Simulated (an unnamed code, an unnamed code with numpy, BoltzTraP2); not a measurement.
# NaAgH2 (invented, alpha-NaFeO2 type): band edges, effective masses and transport, part 3 of 3

How do electrons and holes move in NaAgH2 (invented, alpha-NaFeO2 type)? Find the band edges, their curvature and the transport coefficients against doping.

unnamed code; DFT LDA, scalar-relativistic, plane waves, PAW.

So far. Step 2 (A first look on a coarse mesh): The cell starts stretched (-10.2 GPa), and the mesh shows a gap of 1.59 eV. Step 6 (Bands over the whole zone): On this path the gap is indirect, 1.52 eV, with the valence top between Γ and S0 and the conduction bottom between S2 and F. The least direct gap is 1.63 eV. The relaxed cell has a = 3.121, c = 15.431 Å (conventional setting).

### Step 9. Effective masses

Central differences along 13 directions give the curvature at each extremum. Two step lengths are used, which the caption names.

Contents of input.yaml:

```yaml
crystal:
  lattice:
    - [1.5602667212, 0.9008204115, 5.1437948164]
    - [-1.5602667212, 0.9008204115, 5.1437948164]
    - [0.0, -1.801640823, 5.1437948164]
  atoms:
    - { symbol: Na, position: [1.0, 0.0, 0.0] }
    - { symbol: Ag, position: [0.5, 0.5, 0.5] }
    - { symbol: H, position: [0.2369055112, 0.2369055112, 0.2369055112] }
    - { symbol: H, position: [0.7630944888, 0.7630944888, 0.7630944888] }
kpoints:
  mp_grid: { grid: [12, 12, 12] }
hamiltonian:
  xc: lda
scf:
  occupations: { method: gaussian, width: 0.01 }
  n_extra_bands: 10
output:
  eigenvalues: true
  eigenstates:
    kpoints:
      - [0.12981253, -0.398079245, -0.397960956]
      - [0.131799123, -0.400065838, -0.397960956]
      - [0.13095949, -0.396932285, -0.400254876]
      - [0.136361813, -0.391529962, -0.391411673]
      - [0.132028287, -0.398672955, -0.399583003]
      - [0.13040624, -0.400295002, -0.396338909]
      - [0.135848306, -0.394852936, -0.393329914]
      - [0.126586221, -0.404115021, -0.402591998]
      [... 257 more points cut here ...]
checkpoint:
  read: start.run
  write: ck
  compress: false
  write_wavefunctions: false
  write_every: 100000
```

Launch:

```
dft run input.yaml --threads 2 --pin off --max-ram 5120MiB --backend cpu --events-out ev --progress --plain --runs-dir out
```

Numbers of over 12 decimals in the logs are rounded to 6 here.

Log:

```text
[...]
Crystal: 4 atoms, lattice volume = 43.378 Å³
Basis set: ecut = 420 eV, 833 PW (Γ), FFT grids on a1−a3, a2−a3, a3
Bands: 25, of which v1, the nominal top of the filled ones, is band 15 counted from 1 (14 counted from 0)
Symmetry: 12 space group operations
[...]
k-points: 189 of 1728
[...]
SCF iter   6: F=-8955.713126 eV  HF=-8955.713126 eV  |F-HF|=1.82e-12  |Δ(HF+E_count)|=    0.00e0  Δρ=2.07e-9  dr2=3.03e-15  ethr=1.00e-12  ⟨swp⟩=1.0  Hψ=10206  notcnv=0
SCF 1 converged in 6 iterations: F = -8955.713126 eV  dr2 = 3.03e-15
[...]
SCF converged after 6 iterations
Free energy (F): -8955.713126 eV
[...]
Internal energy: -8955.713126 eV  (E = F + TS)
E sigma→0 (E₀):  -8955.713126 eV
Fermi energy:    9.792684 eV
[...]
--- Band table (eV; the first three rows and the last of 189) ---
  k-point 0: bands = [... 11 lower, 4.4075, 4.9381, 5.0678, 5.0678, 10.7842, 17.8166, 18.9216, 23.3459, ... 6 higher]
  k-point 1: bands = [... 11 lower, 4.4787, 4.6066, 5.0523, 5.7241, 10.9051, 17.4720, 18.3195, 22.0915, ... 6 higher]
  k-point 2: bands = [... 11 lower, 4.4572, 4.6784, 5.0115, 6.5273, 11.2753, 16.2468, 17.0456, 20.9826, ... 6 higher]
  k-point 188: bands = [... 11 lower, 4.4091, 4.4091, 5.0737, 5.0737, 13.4097, 16.0640, 18.8213, 20.5938, ... 6 higher]
```

The job ended after 2.6 s (2 threads of AMD EPYC 9R45, shared host; peak memory 0.49 GiB; 5 s of CPU time).

This step gave:

* gap: 1.460 eV
* least direct gap at the extrema: 1.8 eV

Principal masses from central differences at 0.008 and 0.03 1/Å; none where several bands meet, where no mass tensor could be fitted or where the gap at the point is too small for a parabola. Band extrema:

```tsv
band	point	k1	k2	k3	valleys in the zone	degeneracy	E - E_VBM (eV)	direct gap there (eV)	m1 (m_e)	m2 (m_e)	m3 (m_e)	DOS mass of one valley (m_e)	conductivity mass (m_e)	non-parabolicity (1/eV)
conduction	(0.13,0.6,0.6)	0.1298	-0.3981	-0.398	6	1	1.46	1.8	0.205	0.759	1.28	0.584	0.43	-
conduction	(0.02,0.38,0.65)	0.0167	0.3754	-0.3495	12	1	1.522	1.939	0.251	0.539	3.33	0.767	0.489	-
conduction	Γ	0	0	0	1	1	1.756	5.716	0.276	1.37	1.37	0.804	0.59	-
valence	Γ-S_0 0.74	-5.00e-4	0.2556	-0.2562	6	1	0	2.901	0.31	0.44	18.3	1.36	0.54	-
valence	(0.08,0.3,-0.21)	0.0819	0.3011	-0.207	12	1	-0.0036	2.864	0.266	0.554	17.1	1.36	0.534	-
```

Cartesian directions of the cell. Directional masses, by row:

```tsv
band	point	branch from the edge	offset from the edge (eV)	m along 100 (m_e)	m along 010 (m_e)	m along 001 (m_e)	m along 110 (m_e)	m along 101 (m_e)	m along 011 (m_e)	m along 111 (m_e)
conduction	(0.13,0.6,0.6)	1	0	0.261	0.557	0.74	0.218	0.436	0.709	0.313
conduction	(0.02,0.38,0.65)	1	0	0.32	0.43	1.47	0.284	1.12	0.952	0.627
conduction	Γ	1	0	1.37	1.37	0.276	1.37	0.459	0.459	0.59
valence	Γ-S_0 0.74	1	0	0.62	0.373	0.8	0.821	2.11	0.705	4.45
valence	(0.08,0.3,-0.21)	1	0	0.889	0.321	0.732	0.737	1.51	0.916	4.9
```

The refined gap is 1.460 eV, 82 meV under the value on the ground-state mesh, which misses an extremum.

### Step 10. Boltzmann transport at constant relaxation time

Boltzmann transport with one relaxation time: doping only moves the chemical potential, and τ drops out of the Seebeck and Hall coefficients.

This step: DFT LDA, scalar-relativistic, plane waves, PAW (unnamed code with numpy post-processing).

This step gave:

```
hole density-of-states mass at 300 K     : 5.59 m_e, all valleys
electron density-of-states mass at 300 K : 2.08 m_e, all valleys; rough where light
gap used                                 : 1.460 eV
```

Rigid bands, constant relaxation time; rows that the mesh does not resolve are left out; y agrees with x. Transport, by row, the first 40 of 48 rows:

```tsv
T (K)	doping (cm^-3, + holes)	mu - E_VBM (eV)	S x (uV/K)	S z (uV/K)	sigma/tau x (1/(Ω m s))	sigma/tau z (1/(Ω m s))	kappa_e/tau x (W/(m K s))	kappa_e/tau z (W/(m K s))	S² sigma/tau x (W/(m K² s))	S² sigma/tau z (W/(m K² s))	R_H, B along z (cm³/C)	Lorenz number (1e-8 V²/K²)	conductivity mass (m_e)	minority/majority carriers	mean S with tau ~ 1/DOS (uV/K)
300	-1.00e21	1.585	-90.2	-88.9	6.71e19	2.67e19	4.16e14	1.77e14	5.46e11	2.11e11	-0.00363	2.09	0.525	7.90e-28	-60.2
300	-3.00e20	1.518	-161.9	-148.9	2.16e19	9.29e18	1.35e14	5.97e13	5.65e11	2.06e11	-0.0114	2.1	0.484	3.40e-26	-87.8
300	-1.00e20	1.476	-235.1	-218.4	7.38e18	3.39e18	4.79e13	2.14e13	4.08e11	1.62e11	-0.0321	2.15	0.466	5.20e-25	-148.5
300	-3.00e19	1.439	-328.1	-310.4	2.24e18	1.06e18	1.47e13	6.57e12	2.41e11	1.02e11	-0.104	2.16	0.458	7.30e-24	-239.8
300	-1.00e19	1.409	-419.3	-401.4	7.49e17	3.58e17	4.91e12	2.20e12	1.32e11	5.77e10	-0.309	2.16	0.455	7.10e-23	-330.7
300	-3.00e18	1.377	-521.9	-503.8	2.25e17	1.08e17	1.47e12	6.61e11	6.13e10	2.74e10	-1.02	2.15	0.454	8.10e-22	-433.1
300	-1.00e18	1.349	-616.2	-598.1	7.51e16	3.61e16	4.91e11	2.21e11	2.85e10	1.29e10	-3.07	2.15	0.454	7.30e-21	-527.4
300	-1.00e17	1.289	-814.4	-796.3	7.51e15	3.61e15	4.91e10	2.21e10	4.98e9	2.29e9	-30.7	2.15	0.454	7.30e-19	-725.7
300	1.00e17	0.2096	924.3	927.4	5.48e15	3.99e15	2.45e10	1.75e10	4.68e9	3.43e9	24.5	1.48	0.566	7.30e-19	901.9
300	1.00e18	0.1501	725.9	729	5.48e16	3.99e16	2.45e11	1.75e11	2.89e10	2.12e10	2.45	1.48	0.566	7.30e-21	703.5
300	3.00e18	0.1216	631.2	634.3	1.64e17	1.20e17	7.35e11	5.26e11	6.55e10	4.82e10	0.815	1.48	0.566	8.10e-22	609
300	1.00e19	0.0903	527.6	530.6	5.48e17	3.99e17	2.45e12	1.75e12	1.52e11	1.12e11	0.244	1.48	0.566	7.30e-23	505.6
300	3.00e19	0.0615	433.1	436.1	1.64e18	1.20e18	7.36e12	5.27e12	3.08e11	2.28e11	0.081	1.49	0.566	8.00e-24	412
300	1.00e20	0.0289	330	332.7	5.46e18	4.00e18	2.46e13	1.76e13	5.95e11	4.42e11	0.0239	1.49	0.567	6.80e-25	311.7
300	3.00e20	-0.0037	236.8	238.9	1.63e19	1.20e19	7.47e13	5.37e13	9.14e11	6.84e11	0.00765	1.52	0.569	6.40e-26	225.4
300	1.00e21	-0.0503	136.3	136.6	5.34e19	3.96e19	2.66e14	1.93e14	9.90e11	7.40e11	0.00208	1.65	0.578	3.20e-27	137.5
600	-1.00e21	1.565	-147.5	-151.3	6.33e19	2.60e19	6.78e14	3.10e14	1.38e12	5.96e11	-0.0033	1.82	0.554	6.70e-14	-112.3
600	-3.00e20	1.475	-239.4	-236.7	1.99e19	8.35e18	2.08e14	9.67e13	1.14e12	4.68e11	-0.0112	1.77	0.526	1.30e-12	-179.3
600	-1.00e20	1.41	-328.9	-323.6	6.75e18	2.87e18	7.04e13	3.30e13	7.30e11	3.01e11	-0.0335	1.77	0.516	1.30e-11	-259.2
600	-3.00e19	1.345	-430.5	-424.1	2.04e18	8.73e17	2.13e13	1.00e13	3.78e11	1.57e11	-0.111	1.77	0.512	1.60e-10	-357.3
600	-1.00e19	1.287	-524.5	-517.8	6.81e17	2.92e17	7.11e12	3.34e12	1.87e11	7.84e10	-0.333	1.77	0.511	1.50e-9	-450.3
600	-3.00e18	1.224	-628	-621.2	2.04e17	8.78e16	2.14e12	1.00e12	8.06e10	3.39e10	-1.11	1.77	0.511	1.60e-8	-553.4
600	-1.00e18	1.167	-722.6	-715.8	6.81e16	2.93e16	7.12e11	3.35e11	3.56e10	1.50e10	-3.33	1.77	0.511	1.50e-7	-647.9
600	-1.00e17	1.048	-921	-914.1	6.81e15	2.93e15	7.16e10	3.38e10	5.78e9	2.45e9	-33.3	1.78	0.511	1.50e-5	-846.3
600	1.00e17	0.4728	981.6	980.4	5.21e15	3.83e15	4.22e10	2.93e10	5.02e9	3.68e9	20.9	1.33	0.594	1.50e-5	979.7
600	1.00e18	0.3537	783.3	782	5.21e16	3.82e16	4.17e11	2.91e11	3.20e10	2.34e10	2.09	1.32	0.594	1.50e-7	781.4
600	3.00e18	0.2969	688.6	687.3	1.56e17	1.15e17	1.25e12	8.73e11	7.41e10	5.42e10	0.697	1.32	0.594	1.60e-8	686.7
600	1.00e19	0.2345	584.8	583.6	5.21e17	3.82e17	4.17e12	2.91e12	1.78e11	1.30e11	0.209	1.32	0.594	1.50e-9	583
600	3.00e19	0.1773	490.2	488.8	1.56e18	1.15e18	1.25e13	8.75e12	3.75e11	2.74e11	0.0695	1.32	0.594	1.60e-10	488.5
600	1.00e20	0.1137	386.4	385	5.20e18	3.82e18	4.20e13	2.93e13	7.76e11	5.66e11	0.0208	1.33	0.595	1.40e-11	385.1
600	3.00e20	0.0529	291.6	290	1.55e19	1.14e19	1.28e14	8.93e13	1.32e12	9.60e11	0.00683	1.35	0.597	1.50e-12	291.4
600	1.00e21	-0.0241	187.7	185.2	5.10e19	3.75e19	4.49e14	3.13e14	1.80e12	1.29e12	0.00197	1.45	0.606	9.80e-14	189.8
900	-1.00e21	1.533	-185.4	-195.6	6.00e19	2.56e19	8.99e14	4.48e14	2.06e12	9.80e11	-0.00301	1.71	0.581	4.10e-9	-155.9
900	-3.00e20	1.416	-283.4	-289.9	1.86e19	7.94e18	2.68e14	1.34e14	1.50e12	6.67e11	-0.0105	1.65	0.561	6.10e-8	-239.3
900	-1.00e20	1.324	-376	-381.1	6.28e18	2.68e18	8.96e13	4.50e13	8.89e11	3.89e11	-0.0317	1.63	0.554	6.00e-7	-326.5
900	-3.00e19	1.228	-479	-483.5	1.89e18	8.08e17	2.70e13	1.35e13	4.34e11	1.89e11	-0.106	1.63	0.552	6.90e-6	-427.4
900	-1.00e19	1.142	-573.4	-577.6	6.32e17	2.70e17	9.09e12	4.59e12	2.08e11	9.01e10	-0.318	1.65	0.551	6.30e-5	-521.2
900	-3.00e18	1.049	-676	-679.5	1.90e17	8.11e16	3.08e12	1.63e12	8.67e10	3.75e10	-1.06	1.88	0.551	7.00e-4	-624
900	-1.00e18	0.964	-761.4	-758.8	6.39e16	2.74e16	2.05e12	1.28e12	3.70e10	1.58e10	-3.12	3.85	0.548	0.0062	-713.1
900	-1.00e17	0.8131	-547.2	-357.3	1.13e16	5.47e15	6.63e12	4.22e12	3.38e9	6.98e8	-12.7	69.3	-	0.3	-642
```

Mean of the diagonal. The Seebeck coefficient by p-type doping:

```tsv
p-type doping (cm^-3)	300 K (μV/K)	600 K (μV/K)	900 K (μV/K)
1.0e17	925	981	478
1.0e18	727	783	798
3.0e18	632	688	716
1.0e19	529	584	613
3.0e19	434	490	519
1.0e20	331	386	415
3.0e20	238	291	320
1.0e21	136	187	215
```

The density of states by energy, zero at the valence-band maximum; read off at these points:

energy (eV), density of states (states/eV/cell) and a bar:
```
    -1.40       0.55 ##########
    -1.20       0.56 ##########
    -1.00       0.60 ###########
    -0.80       0.78 ##############
    -0.60       1.63 ##############################
    -0.40       1.05 ###################
    -0.20       1.02 ###################
    -0.06       1.24 #######################
     0.00       0.05 #
     0.20       0.00 
     0.40       0.00 
     0.60       0.00 
     0.80       0.00 
     1.00       0.00 
     1.20       0.00 
     1.40       0.00 
     1.60       0.68 ############
     1.80       0.82 ###############
     2.00       0.91 #################
     2.20       1.01 ###################
     2.40       1.09 ####################
     2.60       1.12 #####################
     2.80       1.19 ######################
```

Settings: bands on 18×18×18 points, 3243 star functions (5 a point), sums on 120×120×120; no shift of the gap.

The thermal density-of-states mass of electrons, 2.1 mₑ, agrees with 1.9 mₑ from the curvature and the valley count.

### Step 11. BoltzTraP2

A public code on the same bands checks the own sums.

This step: DFT LDA, scalar-relativistic, plane waves, PAW; rigid bands, constant relaxation time (BoltzTraP2 26.3.1).

Launch:

```
btp2 -vv -n 2 interpolate -m 5 -e -0.2 -E 0.2 boltztrap.boltztrap
btp2 -vv -n 2 integrate interpolation.bt2 300:801:250
```

Log:

```text
[... loader messages cut ...]
INFO    │ successfully loaded a VASP calculation
INFO    │ Fermi energy: 0.359218
INFO    │ Number of independent second-order linear response tensors: 2
INFO    │ Nvalence (before BANDANA) = 30.0
INFO    │ BANDANA output
INFO    │ 10 0.144505 0.173997 True
INFO    │ 11 0.157804 0.177742 True
INFO    │ 12 0.162017 0.182835 True
INFO    │ 13 0.182911 0.298077 True
INFO    │ 14 0.186237 0.331476 True
INFO    │ 15 0.386898 0.516330 True
INFO    │ 16 0.398736 0.654749 True
INFO    │ 17 0.479699 0.695357 True
INFO    │ 18 0.524084 0.857947 True
INFO    │ Nvalence (after BANDANA chops off low and high lying bands) = 10.0
INFO    │ there are 580 irreducible k points in the input
INFO    │ 2900 irreducible k points have been requested
INFO    │ 12 unique rotations
INFO    │ 34800 total k points in the sphere
INFO    │ 3054 irreducible k points have been generated
INFO    │ the interpolation took 0.631 s
INFO    │ about to save the results to <dir>
INFO    │ saving the results took 0.109 s
INFO    │ successfully loaded a BT2 calculation
INFO    │ Fermi energy: 0.359218
INFO    │ sucessfully loaded interpolation.bt2
INFO    │ rebuilding the bands took 0.805 s
INFO    │ computing the DOS took 0.349 s
INFO    │ smoothing the DOS took 0.00044 s
INFO    │ Temperatures: [300. 550. 800.]
INFO    │ Fermi level from DFT: 0.359218
INFO    │ Refined Fermi level: 0.358585
INFO    │ Intrinsic chemical potential for each T: [0.3585851 0.3585851 0.3585851]
INFO    │ Chemical potentials: [0.16767363 0.16814854 0.16862344 ... 0.83348926 0.83396416 0.83443907]
INFO    │ computing the FD moments took 0.303 s
INFO    │ trace output file: interpolation.trace
INFO    │ conductivity/seebeck output file: interpolation.condtens
INFO    │ Hall coefficient output file: interpolation.halltens
INFO    │ JSON output file: interpolation.btj
```

Elapsed: 4.4 s, on 2 threads; peak memory 0.64 GiB; 5.4 s of CPU time.

Resolved: 1.6 or more steps of the interpolation mesh to the thermal or Fermi wavevector, and some 400 points in the thermal shell; interpolated between the rows of .condtens and .halltens to the stated doping; y agrees with x. Transport, by row:

```tsv
T (K)	doping (cm^-3, + holes)	mu - E_VBM (eV)	S x (uV/K)	S z (uV/K)	sigma/tau x (1/(Ω m s))	sigma/tau z (1/(Ω m s))	kappa_e/tau x (W/(m K s))	kappa_e/tau z (W/(m K s))	R_H xyz, B along z (cm³/C)	resolved by the mesh
300	-1.00e21	1.585	-90.9	-89.7	6.70e19	2.64e19	4.12e14	1.77e14	-0.00361	no
300	-3.00e20	1.518	-160.7	-145.5	2.14e19	9.33e18	1.36e14	6.01e13	-0.0116	no
300	-1.00e20	1.476	-232.9	-217	7.44e18	3.44e18	4.84e13	2.11e13	-0.032	no
300	-3.00e19	1.439	-325.4	-309.7	2.28e18	1.08e18	1.48e13	6.49e12	-0.102	no
300	-1.00e19	1.409	-416.7	-400.4	7.64e17	3.65e17	4.95e12	2.19e12	-0.302	no
300	-1.00e18	1.349	-613.5	-596.8	7.66e16	3.68e16	4.94e11	2.20e11	-3	no
300	1.00e18	0.1504	724.2	729	5.50e16	3.98e16	2.47e11	1.75e11	2.43	no
300	1.00e19	0.0906	525.9	530.7	5.50e17	3.98e17	2.48e12	1.75e12	0.242	no
300	3.00e19	0.0618	431.5	436.2	1.65e18	1.19e18	7.46e12	5.27e12	0.0804	no
300	1.00e20	0.0292	328.5	332.9	5.48e18	3.98e18	2.49e13	1.76e13	0.0237	no
300	3.00e20	-0.0036	235.6	238.9	1.63e19	1.20e19	7.55e13	5.36e13	0.00761	no
300	1.00e21	-0.0504	135.5	136.3	5.34e19	3.97e19	2.66e14	1.93e14	0.00207	no
550	-1.00e21	1.569	-139.7	-142.7	6.38e19	2.61e19	6.39e14	2.90e14	-0.00336	yes
550	-3.00e20	1.484	-229.3	-224.4	2.01e19	8.46e18	1.98e14	9.17e13	-0.0114	yes
550	-1.00e20	1.422	-317.3	-309.5	6.85e18	2.94e18	6.76e13	3.14e13	-0.0337	yes
550	-3.00e19	1.362	-418.2	-409.4	2.07e18	8.96e17	2.05e13	9.53e12	-0.111	yes
550	-1.00e19	1.309	-512	-502.8	6.92e17	3.00e17	6.85e12	3.19e12	-0.333	yes
550	-1.00e18	1.199	-709.9	-700.6	6.93e16	3.01e16	6.84e11	3.18e11	-3.33	yes
550	1.00e18	0.3188	775.9	775.6	5.25e16	3.86e16	3.90e11	2.72e11	2.12	yes
550	1.00e19	0.2095	577.5	577.2	5.25e17	3.86e17	3.92e12	2.73e12	0.212	yes
550	3.00e19	0.1571	482.9	482.5	1.58e18	1.16e18	1.18e13	8.22e12	0.0704	yes
550	1.00e20	0.0986	379.1	378.6	5.24e18	3.85e18	3.95e13	2.75e13	0.021	yes
550	3.00e20	0.0425	284.5	283.6	1.56e19	1.15e19	1.20e14	8.40e13	0.0069	yes
550	1.00e21	-0.0295	181	178.9	5.14e19	3.79e19	4.23e14	2.96e14	0.00198	yes
800	-1.00e21	1.545	-174.1	-182.3	6.09e19	2.57e19	8.27e14	4.02e14	-0.00311	yes
800	-3.00e20	1.437	-270.6	-274.1	1.90e19	8.03e18	2.49e14	1.22e14	-0.0108	yes
800	-1.00e20	1.354	-362.5	-364.2	6.42e18	2.73e18	8.35e13	4.10e13	-0.0325	yes
800	-3.00e19	1.268	-465.1	-466.2	1.94e18	8.24e17	2.51e13	1.24e13	-0.108	yes
800	-1.00e19	1.192	-559.5	-560.4	6.46e17	2.75e17	8.38e12	4.12e12	-0.325	yes
800	-1.00e18	1.033	-757	-757.3	6.47e16	2.76e16	9.06e11	4.63e11	-3.25	yes
800	1.00e18	0.4973	803.3	800.7	5.06e16	3.69e16	6.14e11	3.92e11	1.97	yes
800	1.00e19	0.3384	606.1	602.9	5.06e17	3.69e17	5.21e12	3.53e12	0.198	yes
800	3.00e19	0.2623	511.4	508.2	1.52e18	1.10e18	1.57e13	1.06e13	0.0658	yes
800	1.00e20	0.1779	407.6	404.3	5.05e18	3.68e18	5.24e13	3.55e13	0.0197	yes
800	3.00e20	0.0981	312.8	309.3	1.51e19	1.10e19	1.59e14	1.08e14	0.0065	yes
800	1.00e21	4.00e-4	208.6	204.4	4.96e19	3.60e19	5.52e14	3.74e14	0.0019	yes
```

### Step 12. Transport again, with the gap or the interpolation changed

Another number of star functions tests whether the interpolation has settled.

This step: DFT LDA, scalar-relativistic, plane waves, PAW (unnamed code with numpy post-processing).

Numbers from this step:

```yaml
hole_density_of_states_mass_at_300_k: 5.6 m_e, all valleys
electron_density_of_states_mass_at_300_k: 2.09 m_e, all valleys; rough where light
```

Mean of the diagonal. The Seebeck coefficient by n-type doping:

```tsv
n-type doping (cm^-3)	300 K (μV/K)	600 K (μV/K)	900 K (μV/K)
1.0e17	-808	-919	-484
1.0e18	-610	-720	-760
3.0e18	-515	-626	-677
1.0e19	-413	-522	-575
3.0e19	-322	-428	-480
1.0e20	-229	-327	-378
3.0e20	-157	-238	-286
1.0e21	-90	-149	-189
```

Mean of the diagonal. The Seebeck coefficient by p-type doping:

```tsv
p-type doping (cm^-3)	300 K (μV/K)	600 K (μV/K)	900 K (μV/K)
1.0e17	925	981	478
1.0e18	727	783	798
3.0e18	632	688	716
1.0e19	528	584	613
3.0e19	434	490	519
1.0e20	331	386	415
3.0e20	237	291	320
1.0e21	136	187	215
```

Settings: bands on 18×18×18 points, 1319 star functions (2 a point), sums on 90×90×90; no shift of the gap.

For p-type 1e18 cm⁻³ at 900 K the Seebeck coefficient goes from 798 to 798 µV/K.

### Step 13. Outcome

* gap: 1.460 eV, indirect
* valence-band maximum: Γ–S0 at 0.74
* conduction-band minimum: k = (0.13, 0.6, 0.6)
* electron masses (mₑ): 0.205, 0.759, 1.28
* electron valleys: 6
* hole masses (mₑ): 0.31, 0.44, 18.3
* hole valleys: 6
* Seebeck coefficient at 300 K, n-type 1e19 cm⁻³ (x, y, z): -419, -419, -401 µV/K
* Seebeck coefficient at 300 K, p-type 1e19 cm⁻³ (x, y, z): 528, 528, 531 µV/K

NaAgH2 (invented, alpha-NaFeO2 type) has an indirect gap of 1.46 eV at this level, from Γ–S0 at 0.74 to k = (0.13, 0.6, 0.6), with conductivity masses of 0.43 mₑ (from the curvature) for electrons and 0.54 mₑ for holes. The conduction valley is strongly anisotropic: its heaviest mass is 6.2 times its lightest. A second conduction valley lies only 0.062 eV higher, within a few kT at 300 K, so it holds a share of the electrons that grows with its mass, and the mass of the lowest valley alone does not describe them. At 1e20 cm⁻³ and 300 K the power factor over τ is larger for holes, by a factor of 1.7; equal relaxation times are assumed, which favours heavy bands. At low doping and high temperature, carriers excited across this gap cut the Seebeck coefficient and raise the Lorenz number. Between 1e17 and 1e18 cm⁻³ the Seebeck coefficient of holes falls by 198 µV/K, the (k/e) ln 10 = 198 µV/K a decade of a non-degenerate gas. At 300 K and 1e18 cm⁻³ the holes give a Lorenz number of 1.48e-8 V²/K², against 1.86e-8 for one parabolic band: bands that are flat along one direction or narrow against kT pull it down (1.49e-8 in two dimensions). At 300 K and 1e18 cm⁻³ the electrons give a Lorenz number of 2.15e-8 V²/K², against 1.86e-8 for one parabolic band: non-parabolic or further bands raise it, and so does an edge that the interpolation resolves poorly, so the value is rough. Semilocal functionals usually give gaps that are too small, and light masses that are too light along with them. Spin–orbit coupling is left out, which can shift and split bands of the heavier elements. The structure was built on a prototype and is not known to exist; its stability against other structures was not tested. A zone-centre mode is imaginary: this structure is unstable and would distort. A valley off the symmetry points is so flat that its masses mean little at room temperature.

[Launcher and loader lines and one remark on files are left out of these logs.]

[Logs are printed without paths, hosts, clocks, repeated set-up lines and the standing remarks that a program may print on its own settings, such as how far it seeks lower states.]

[Hosts, paths, dates, database ids (printed as entryN), source tags and the programs' standing remarks are cut or masked in the printed files.]
